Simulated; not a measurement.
# Calculated records

Mg3Mn3VSb, from a guessed structure to a relaxed one. The structure is orthorhombic, space group Amm2 (No. 38). The conventional cell has a = 4.643 Å, b = 5.886 Å, c = 10.157 Å, α = 90.00°, β = 90.00°, γ = 90.00°. Sb has 6 Mg at 2.93 to 2.94 Å and 2 V at 2.95 Å and 4 Mn at 2.95 Å nearest. Mn has 6 Mg at 2.86 Å and 4 Mn at 2.92 to 2.95 Å and 2 V at 2.95 Å nearest. Nearest to Mn lie 1 V at 2.69 Å and 3 Mn at 2.79 to 2.95 Å and 4 Mg at 2.82 to 2.86 Å and 2 Sb at 2.95 Å. Nearest to V lie 4 Mn at 2.69 to 2.95 Å and 4 Mg at 2.86 Å and 2 Sb at 2.95 Å. Nearest to Mg lie 6 Mn at 2.86 Å and 4 Mg at 2.93 to 2.95 Å and 2 Sb at 2.94 Å. Nearest to Mg lie 4 Mn at 2.82 to 2.86 Å and 4 Mg at 2.85 to 3.04 Å and 2 V at 2.86 Å and 2 Sb at 2.93 to 2.94 Å. Farther neighbours are not listed. The calculation used DFT, PBE, plane-wave PAW, files of the set soft_1, scalar-relativistic, ferromagnetic start, cell and ions relaxed at zero pressure; PAW set soft_1, with cutoff 420 eV, 6×5×5 k-mesh, Fermi-Dirac occupations, smearing width 0.05 eV, collinear spin, PAW set soft 1, starting moments 0 4 4 4 2 0 0 0 μB. The space group, relaxed is Amm2, the conventional cell is a = 4.643, b = 5.886, c = 10.157 Å; α = 90.0°, β = 90.0°, γ = 90.0° and the volume per atom is 17.35 Å³ (guess 17.75). The total moment is 7.10 μB in the cell of 8 atoms. It took 1 run, 3.4 min in all on 4 threads of Arm Neoverse V1, shared host (the runs of this entry). Mg3Mn3VSb relaxes to Amm2 with a = 4.643, b = 5.886 and c = 10.157 Å. The guessed volume was 2 % too large. The run is spin-polarised, with a total moment of 7.10 μB a cell (absolute 13.58). The program's warnings: seeded moment not kept. Spin-orbit coupling is left out, which can matter for elements this heavy.

```
Sb Mn V Mg
1.0
     4.64308    0.00000    0.00000
     0.00000    2.94277    5.07864
     0.00000   -2.94277    5.07864
Sb Mn V Mg
1 3 1 3
Direct
  0.50000 0.67099 0.67099
  0.00000 0.33272 0.33272
  0.00000 0.83972 0.31326
  0.00000 0.31326 0.83972
  0.00000 0.85040 0.85040
  0.50000 0.16747 0.16747
  0.50000 0.66112 0.17680
  0.50000 0.17680 0.66112
```

[Logs are printed without paths, hosts, clocks, repeated set-up lines and the standing remarks that a program may print on its own settings, such as how far it seeks lower states.]

[Hosts, paths, dates, database ids (printed as entryN), source tags and the programs' standing remarks are cut or masked in the printed files.]
